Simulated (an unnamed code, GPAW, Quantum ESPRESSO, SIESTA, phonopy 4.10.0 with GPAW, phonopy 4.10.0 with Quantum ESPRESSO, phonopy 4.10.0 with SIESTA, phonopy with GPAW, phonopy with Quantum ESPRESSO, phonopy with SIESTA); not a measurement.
**Sr3Pd (Pm-3m): frozen phonons in the unit cell**

Aim: the zone-centre modes of Sr3Pd (Pm-3m) from the forces on displaced atoms, in more than one program.

Calculated with Quantum ESPRESSO 7.5; DFT LDA, scalar-relativistic, plane waves, JTH PAW pseudopotentials (first level).

This is a report of a sequence of runs, with most program output left out.

The structure was built from a prototype and need not be the compound's stable phase.

In doubt: a PseudoDojo file used here is known to give poor structures and forces (steps 9, 10, 11), which bears on pressures, cells, forces and phonons.

## (1) The structure

The structure is cubic, space group Pm-3m (No. 221). Conventional cell: a = 5.569 Å, b = 5.569 Å, c = 5.569 Å, α = 90.00°, β = 90.00°, γ = 90.00°. Nearest to Pd lie 12 Sr at 3.94 Å. Nearest to Sr lie 4 Pd at 3.94 Å and 8 Sr at 3.94 Å. Farther neighbours are not listed.

## (2) A first look

A cheap run with smearing and empty bands tells whether the crystal has a gap, which sets the smearing width and the k meshes later on.

This step: DFT PBEsol, scalar-relativistic, plane waves, PAW; PAW set soft_1 (unnamed code).

Input file input.yaml:

```yaml
crystal:
  lattice:
    - [5.56887495, 0.0, 0.0]
    - [0.0, 5.56887495, 0.0]
    - [0.0, 0.0, 5.56887495]
  atoms:
    - { symbol: Pd, position: [0.0, 0.0, 0.0] }
    - { symbol: Sr, position: [0.0, 0.5, 0.5] }
    - { symbol: Sr, position: [0.5, 0.0, 0.5] }
    - { symbol: Sr, position: [0.5, 0.5, 0.0] }
kpoints:
  mp_grid: { grid: [4, 4, 4] }
hamiltonian:
  xc: pbesol
  pseudopotentials: { kind: paw, paw: { folder: soft_1 }, xc_functional: pbe }
scf:
  occupations: { method: gaussian, width: 0.1 }
output:
  forces: true
  stress: true
  eigenvalues: true
```

Run with:

```console
$ dft run input.yaml --threads 4 --pin off --max-ram 9216MiB --backend cpu --events-out ev --progress --plain --runs-dir out
```

Run time: 1.4 s. Hardware: 4 threads of Arm Neoverse V2, shared host; peak memory 0.43 GiB.

Numbers from this step:

* pressure: -3.285 GPa
* volume per atom: 43.18 Å³
* gap on the k-mesh: 0 eV

No gap opens on this mesh, so smearing is kept; the start stands at -3.3 GPa.

## (3) The level's own cell, Quantum ESPRESSO LDA

A level has its own equilibrium cell, which is sought here; levels that aren't relaxed below take the first one's cell. Plane waves with JTH PAW potentials: the basis doesn't move with the atoms and converges with the cutoff.

This step: DFT LDA, scalar-relativistic, plane waves, JTH PAW pseudopotentials (Quantum ESPRESSO 7.5).

Input file relax.py:

```python
import os
import numpy as np
from ase.io import read, write
from ase.calculators.espresso import Espresso, EspressoProfile
from ase.constraints import FixSymmetry
from ase.optimize import BFGS
from ase.filters import FrechetCellFilter

def calculator(label):
    return Espresso(profile=EspressoProfile(command='mpirun -n 4 pw.x -nk 4', pseudo_dir=os.path.abspath('pseudo')), directory=label,
                    pseudopotentials={'Pd': 'Pd.upf', 'Sr': 'Sr.upf'}, kpts=(8, 8, 8),
                    input_data=dict(ecutwfc=54.0, ecutrho=270.0, occupations='smearing', smearing='fd', degauss=0.00735, conv_thr=1e-10,
                                    mixing_beta=0.7, electron_maxstep=200, tprnfor=True, tstress=True, disk_io='none'))

atoms = read('POSCAR')
atoms.set_constraint(FixSymmetry(atoms, symprec=1e-3))
atoms.calc = calculator('relax')
opt = BFGS(FrechetCellFilter(atoms), trajectory='relax.traj')
if not opt.run(fmax=0.002, steps=80):
    raise RuntimeError('relaxation not converged')
print('cell', atoms.cell.cellpar().round(4), 'volume per atom', round(atoms.get_volume() / len(atoms), 4))
```

Input file POSCAR:

```
Pd Sr
 1.0000000000000000
     5.5688749499999997    0.0000000000000000    0.0000000000000000
     0.0000000000000000    5.5688749499999997    0.0000000000000000
     0.0000000000000000    0.0000000000000000    5.5688749499999997
 Pd  Sr 
   1   3
Direct
  0.0000000000000000  0.0000000000000000  0.0000000000000000
  0.0000000000000000  0.5000000000000000  0.5000000000000000
  0.5000000000000000  0.0000000000000000  0.5000000000000000
  0.5000000000000000  0.5000000000000000  0.0000000000000000
```

Run with:

```console
$ python relax.py
```

Step by step:

| step | energy less that of the first step (eV) | volume (Å³) |
| --- | --- | --- |
| 1 | 0.0000 | 172.70 |
| 2 | -0.0569 | 170.56 |
| 3 | -0.5919 | 146.80 |
| 4 | -0.7845 | 126.36 |
| 5 | -0.7847 | 126.80 |
| 6 | -0.7847 | 126.73 |

| conventional cell, symmetrised | before | after | change |
| --- | --- | --- | --- |
| a (Å) | 5.569 | 5.023 | -9.8 % |
| b (Å) | 5.569 | 5.023 | -9.8 % |
| c (Å) | 5.569 | 5.023 | -9.8 % |
| volume (Å³/atom) | 43.18 | 31.68 | -26.6 % |

Final coordinates:

```
Pd Sr
1.0
     5.02298    0.00000    0.00000
     0.00000    5.02298    0.00000
     0.00000    0.00000    5.02298
Pd Sr
1 3
Direct
  0.00000 0.00000 0.00000
  0.00000 0.50000 0.50000
  0.50000 0.00000 0.50000
  0.50000 0.50000 0.00000
```

Numbers from this step:

```
volume per atom : 31.68 Å³
```

The cutoff is raised for this step, since the stress converges more slowly than the forces and a low one would shrink the cell.

## (4) Forces on displaced atoms, Quantum ESPRESSO LDA (own cell)

At the zone centre all cells move alike, so single atoms of the unit cell are moved, by 0.03 Å along the few directions that symmetry leaves unlike.

Input file forces.py:

```python
import os
import numpy as np
from ase.io import read, write
from ase.calculators.espresso import Espresso, EspressoProfile
from glob import glob

def calculator(label):
    return Espresso(profile=EspressoProfile(command='mpirun -n 4 pw.x -nk 4', pseudo_dir=os.path.abspath('pseudo')), directory=label,
                    pseudopotentials={'Pd': 'Pd.upf', 'Sr': 'Sr.upf'}, kpts=(8, 8, 8),
                    input_data=dict(ecutwfc=40.0, ecutrho=200.0, occupations='smearing', smearing='fd', degauss=0.00735, conv_thr=1e-10,
                                    mixing_beta=0.7, electron_maxstep=200, tprnfor=True, tstress=False, disk_io='none'))

forces = []
for name in sorted(glob('POSCAR-*')):
    atoms = read(name, format='vasp')
    atoms.calc = calculator(name.replace('POSCAR', 'disp'))
    forces.append(atoms.get_forces())
    print(name, 'energy', round(atoms.get_potential_energy(), 6), 'eV  largest force', round(float(abs(forces[-1]).max()), 5), 'eV/A', flush=True)
np.save('forces.npy', np.array(forces))
```

Input file POSCAR:

```
Pd Sr
 1.0000000000000000
     5.0229839000000025    0.0000000000000000    0.0000000000000000
     0.0000000000000000    5.0229839000000025    0.0000000000000000
     0.0000000000000000    0.0000000000000000    5.0229839000000025
 Pd  Sr 
   1   3
Direct
  0.0000000000000000  0.0000000000000000  0.0000000000000000
  0.0000000000000000  0.5000000000000000  0.5000000000000000
  0.5000000000000000  0.0000000000000000  0.5000000000000000
  0.5000000000000000  0.5000000000000000  0.0000000000000000
```

Input file displace.py:

```python
import phonopy
from phonopy.interface.calculator import read_crystal_structure, write_supercells_with_displacements

cell, info = read_crystal_structure('POSCAR', interface_mode='vasp')
ph = phonopy.Phonopy(cell, supercell_matrix=[1, 1, 1], primitive_matrix='P')
ph.generate_displacements(distance=0.03)
write_supercells_with_displacements('vasp', ph.supercell, ph.supercells_with_displacements)
ph.save('phonopy_disp.yaml')
print(len(ph.supercells_with_displacements), 'displaced supercells of', len(ph.supercell), 'atoms')
```

Run with:

```console
$ python displace.py
$ python forces.py
```

Hardware: 4 MPI ranks.

The largest force components lie between 0.025 and 0.12 eV/Å. The forces are taken at 40 Ry, well under the cutoff of the relaxation, so they carry a larger basis error.

## (5) Force constants by phonopy, Quantum ESPRESSO LDA (own cell)

Forces over shifts give the constants, symmetry fills in the rest, and the drift of the forces is removed so that the acoustic modes vanish at Γ.

Input file phonons.py:

```python
import numpy as np
import phonopy

ph = phonopy.load('phonopy_disp.yaml', produce_fc=False, is_nac=False)
f = np.load('forces.npy')
ph.forces = f - f.mean(axis=1, keepdims=True)
ph.produce_force_constants()
ph.symmetrize_force_constants()
ph.run_qpoints([[0, 0, 0]])
print('THz', np.round(ph.qpoints.frequencies[0], 3))
ph.set_irreps([0, 0, 0], degeneracy_tolerance=0.05)
ph.show_irreps()
```

Run with:

```console
$ python phonons.py
```

Worked out from the results:

| Quantity | Value |
| --- | --- |
| highest optical zone-centre mode (no LO-TO term) | 155.8 cm⁻¹ |
| lowest optical zone-centre mode | -17.39 cm⁻¹ |

No LO-TO term; unit eigenvectors of the mass-weighted matrix. The modes at Γ (shares of kinetic energy by element, %) (negative means imaginary):

| mode | frequency (cm⁻¹) | symmetry | Pd % | Sr % |
| --- | --- | --- | --- | --- |
| 1 | -17.4 | T1u | 70 | 30 |
| 2 | -17.4 | T1u | 70 | 30 |
| 3 | -17.4 | T1u | 70 | 30 |
| 4 | 0.0 | T1u | 29 | 71 |
| 5 | 0.0 | T1u | 29 | 71 |
| 6 | 0.0 | T1u | 29 | 71 |
| 7 | 50.9 | T2u | 0 | 100 |
| 8 | 50.9 | T2u | 0 | 100 |
| 9 | 50.9 | T2u | 0 | 100 |
| 10 | 155.8 | T1u | 1 | 99 |
| 11 | 155.8 | T1u | 1 | 99 |
| 12 | 155.8 | T1u | 1 | 99 |

Displacements in mode 3 (-17.4 cm⁻¹), the largest set to 1:
```
Pd1  1.00  0.09  0.01
Sr2 -0.26 -0.04  0.00
Sr3 -0.48 -0.02  0.00
Sr4 -0.48 -0.04  0.00
```

Displacements in mode 9 (50.9 cm⁻¹), the largest set to 1:
```
Pd1  0.00  0.00  0.00
Sr2  0.00  0.19 -0.05
Sr3 -1.00  0.00  0.05
Sr4  1.00 -0.19  0.00
```

The lowest optical mode at Γ is imaginary, 17i cm⁻¹.

## (6) Forces on displaced atoms, GPAW LDA

Plane waves don't move with the atoms and converge with the cutoff; the PAW setups add fixed atomic parts.

This step: DFT LDA, scalar-relativistic, plane waves, GPAW PAW setups (GPAW 26.7.0).

Input file forces.py:

```python
import os
import numpy as np
from ase.io import read, write
from gpaw import GPAW, PW, FermiDirac
from glob import glob
from ase.parallel import parprint, world

def calculator(label):
    return GPAW(mode=PW(500), xc='LDA', kpts={'size': (8, 8, 8), 'gamma': True}, occupations=FermiDirac(0.1),
                convergence={'forces': 1e-4, 'density': 1e-7}, maxiter=200, txt=label + '.txt')

forces = []
for name in sorted(glob('POSCAR-*')):
    atoms = read(name, format='vasp')
    atoms.calc = calculator(name.replace('POSCAR', 'disp'))
    forces.append(atoms.get_forces())
    parprint(name, 'energy', round(atoms.get_potential_energy(), 6), 'eV  largest force', round(float(abs(forces[-1]).max()), 5), 'eV/A', flush=True)
if world.rank == 0:
    np.save('forces.npy', np.array(forces))
```

POSCAR is that of step 4.

displace.py is that of step 4.

Run with:

```console
$ python displace.py
$ mpirun -n 4 gpaw python forces.py
```

Worked out from the results:

- net force left over, by displaced cell: 0, 0 eV/Å

The largest force components lie between 0.025 and 0.12 eV/Å.

## (7) From forces to phonons, GPAW LDA

phonons.py is that of step 5.

Run with:

```console
$ python phonons.py
```

Worked out from the results:

```
highest optical zone-centre mode (no LO-TO term) : 156.8 cm⁻¹
lowest optical zone-centre mode                  : -16.14 cm⁻¹
```

No LO-TO term; unit eigenvectors of the mass-weighted matrix. Modes at Γ, with each element's share of the kinetic energy (negative means imaginary):

| mode | frequency (cm⁻¹) | symmetry | Pd % | Sr % |
| --- | --- | --- | --- | --- |
| 1 | -16.1 | T1u | 70 | 30 |
| 2 | -16.1 | T1u | 70 | 30 |
| 3 | -16.1 | T1u | 70 | 30 |
| 4 | 0.0 | T1u | 29 | 71 |
| 5 | 0.0 | T1u | 29 | 71 |
| 6 | 0.0 | T1u | 29 | 71 |
| 7 | 51.9 | T2u | 0 | 100 |
| 8 | 51.9 | T2u | 0 | 100 |
| 9 | 51.9 | T2u | 0 | 100 |
| 10 | 156.8 | T1u | 1 | 99 |
| 11 | 156.8 | T1u | 1 | 99 |
| 12 | 156.8 | T1u | 1 | 99 |

The highest optical mode goes from 155.8 cm⁻¹ in the first level to 156.8 cm⁻¹ in the same cell.

## (8) Side by side: Quantum ESPRESSO LDA JTH PAW 40 (own cell) and GPAW LDA 500

Modes are matched by rank at each shared wavevector, so modes of unlike symmetry can be paired where their order differs.

Numbers from this step:

| Item | Value |
| --- | --- |
| root-mean-square difference | 1.1 cm⁻¹ |
| largest difference | 1.25 cm⁻¹ |

Mode numbers are those of the first run; the acoustic modes at Γ are left out. Frequencies side by side, by row:

| q (reciprocal lattice) | mode | Quantum ESPRESSO LDA JTH PAW 40 (own cell) (cm⁻¹) | GPAW LDA 500 (cm⁻¹) |
| --- | --- | --- | --- |
| 0 0 0 | 1 | -17.39 | -16.14 |
| 0 0 0 | 2 | -17.39 | -16.14 |
| 0 0 0 | 3 | -17.39 | -16.14 |
| 0 0 0 | 7 | 50.93 | 51.92 |
| 0 0 0 | 8 | 50.93 | 51.92 |
| 0 0 0 | 9 | 50.93 | 51.92 |
| 0 0 0 | 10 | 155.8 | 156.8 |
| 0 0 0 | 11 | 155.8 | 156.8 |
| 0 0 0 | 12 | 155.8 | 156.8 |

The largest difference on the solved modes is 1.25 cm⁻¹, 0.80 % of the first level's highest frequency.

## (9) Relaxing the cell, SIESTA PBEsol DZP

A level has its own equilibrium cell, which is sought here; levels that aren't relaxed below take the first one's cell. Strictly confined atomic orbitals (DZP) keep the basis small; forces then carry an error of the basis and a ripple from the real-space grid.

This step: DFT PBEsol, numerical atomic orbitals (DZP), PseudoDojo norm-conserving pseudopotentials converted to PSML (SIESTA 5.4.2).

Input file relax.py:

```python
import os
import numpy as np
from ase.io import read, write
from ase.units import Rydberg
from ase.calculators.siesta import Siesta
from ase.calculators.siesta.parameters import Species
from ase.constraints import FixSymmetry
from ase.optimize import BFGS
from ase.filters import FrechetCellFilter

def calculator(label):
    return Siesta(label='siesta', directory=label, command='mpirun -n 4 siesta < PREFIX.fdf > PREFIX.out', xc='PBEsol', basis_set='DZP',
                  energy_shift=0.002 * Rydberg, mesh_cutoff=800 * Rydberg, spin='non-polarized', pseudo_path=os.path.abspath('pseudo'), symlink_pseudos=True,
                  species=[Species(symbol=e, basis_set='DZP', pseudopotential=e + '.psml') for e in ['Pd', 'Sr']],
                  fdf_arguments={'kgrid.MonkhorstPack': ['8 0 0 0.0', '0 8 0 0.0', '0 0 8 0.0'], 'SCF.DM.Tolerance': 1e-6, 'MaxSCFIterations': 200, 'SCF.MustConverge': True,
                                 'ElectronicTemperature': '0.1 eV', 'SCF.Mixer.Weight': 0.2, 'SCF.Mixer.History': 8, 'Diag.ParallelOverK': True,
                                 'Grid.CellSampling': ['0.5 0.5 0.0', '0.5 0.0 0.5', '0.0 0.5 0.5']})

atoms = read('POSCAR')
atoms.set_constraint(FixSymmetry(atoms, symprec=1e-3))
atoms.calc = calculator('relax')
opt = BFGS(FrechetCellFilter(atoms), trajectory='relax.traj')
if not opt.run(fmax=0.002, steps=80):
    raise RuntimeError('relaxation not converged')
print('cell', atoms.cell.cellpar().round(4), 'volume per atom', round(atoms.get_volume() / len(atoms), 4))
```

POSCAR is that of step 6.

Run with:

```console
$ python relax.py
```

Relaxation path:

| step | energy less that of the first step (eV) | volume (Å³) |
| --- | --- | --- |
| 1 | 0.0000 | 126.73 |
| 2 | -0.3009 | 130.50 |
| 3 | -1.3014 | 151.62 |
| 4 | -1.6299 | 170.56 |
| 5 | -1.6812 | 181.68 |
| 6 | -1.6820 | 183.23 |

| cell as run | before | after | change |
| --- | --- | --- | --- |
| a (Å) | 5.023 | 5.680 | +13.1 % |
| b (Å) | 5.023 | 5.680 | +13.1 % |
| c (Å) | 5.023 | 5.680 | +13.1 % |
| volume (Å³/atom) | 31.68 | 45.81 | +44.6 % |

The relaxed structure:

```cif
data_structure
_symmetry_space_group_name_H-M 'P 1'
_symmetry_Int_Tables_number 1
_cell_length_a 5.6798
_cell_length_b 5.6798
_cell_length_c 5.6798
_cell_angle_alpha 90.000
_cell_angle_beta 90.000
_cell_angle_gamma 90.000
_cell_volume 183.23
loop_
_atom_site_label
_atom_site_type_symbol
_atom_site_fract_x
_atom_site_fract_y
_atom_site_fract_z
_atom_site_occupancy
Pd1 Pd 0.00000 0.00000 0.00000 1
Sr2 Sr 0.00000 0.50000 0.50000 1
Sr3 Sr 0.50000 0.00000 0.50000 1
Sr4 Sr 0.50000 0.50000 0.00000 1
```

Numbers from this step:

```yaml
volume_per_atom: 45.81 Å³
```

Its volume is 44.6 % above that of the first level.

## (10) Displaced cells, SIESTA PBEsol DZP (own cell)

Input file forces.py:

```python
import os
import numpy as np
from ase.io import read, write
from ase.units import Rydberg
from ase.calculators.siesta import Siesta
from ase.calculators.siesta.parameters import Species
from glob import glob

def calculator(label):
    return Siesta(label='siesta', directory=label, command='mpirun -n 4 siesta < PREFIX.fdf > PREFIX.out', xc='PBEsol', basis_set='DZP',
                  energy_shift=0.002 * Rydberg, mesh_cutoff=800 * Rydberg, spin='non-polarized', pseudo_path=os.path.abspath('pseudo'), symlink_pseudos=True,
                  species=[Species(symbol=e, basis_set='DZP', pseudopotential=e + '.psml') for e in ['Pd', 'Sr']],
                  fdf_arguments={'kgrid.MonkhorstPack': ['8 0 0 0.0', '0 8 0 0.0', '0 0 8 0.0'], 'SCF.DM.Tolerance': 1e-6, 'MaxSCFIterations': 200, 'SCF.MustConverge': True,
                                 'ElectronicTemperature': '0.1 eV', 'SCF.Mixer.Weight': 0.2, 'SCF.Mixer.History': 8, 'Diag.ParallelOverK': True,
                                 'Grid.CellSampling': ['0.5 0.5 0.0', '0.5 0.0 0.5', '0.0 0.5 0.5']})

forces = []
for name in sorted(glob('POSCAR-*')):
    atoms = read(name, format='vasp')
    atoms.calc = calculator(name.replace('POSCAR', 'disp'))
    forces.append(atoms.get_forces())
    print(name, 'energy', round(atoms.get_potential_energy(), 6), 'eV  largest force', round(float(abs(forces[-1]).max()), 5), 'eV/A', flush=True)
np.save('forces.npy', np.array(forces))
```

Input file POSCAR:

```
Pd Sr
 1.0000000000000000
     5.6797981999999978    0.0000000000000000    0.0000000000000000
     0.0000000000000000    5.6797981999999978    0.0000000000000000
     0.0000000000000000    0.0000000000000000    5.6797981999999978
 Pd  Sr 
   1   3
Direct
  0.0000000000000000  0.0000000000000000  0.0000000000000000
  0.0000000000000000  0.5000000000000000  0.5000000000000000
  0.5000000000000000  0.0000000000000000  0.5000000000000000
  0.5000000000000000  0.5000000000000000  0.0000000000000000
```

displace.py is that of step 6.

Run with:

```console
$ python displace.py
$ python forces.py
```

Numbers from this step:

| Property | Result |
| --- | --- |
| net force left over, by displaced cell | 3.00e-5, 2.00e-5 eV/Å |

The largest force components lie between 0.015 and 0.098 eV/Å.

## (11) Force constants by phonopy, SIESTA PBEsol DZP (own cell)

phonons.py is that of step 7.

Run with:

```console
$ python phonons.py
```

Worked out from the results:

| Quantity | Value |
| --- | --- |
| highest optical zone-centre mode (no LO-TO term) | 142.3 cm⁻¹ |
| lowest optical zone-centre mode | -6.97 cm⁻¹ |

(Part 1 of 2 ends here.)

[Host names and launcher messages were left out of these logs when they were recorded.]

[Logs are printed without paths, hosts, clocks, repeated set-up lines and the standing remarks that a program may print on its own settings, such as how far it seeks lower states.]

[Hosts, paths, dates, database ids (printed as entryN), source tags and the programs' standing remarks are cut or masked in the printed files.]
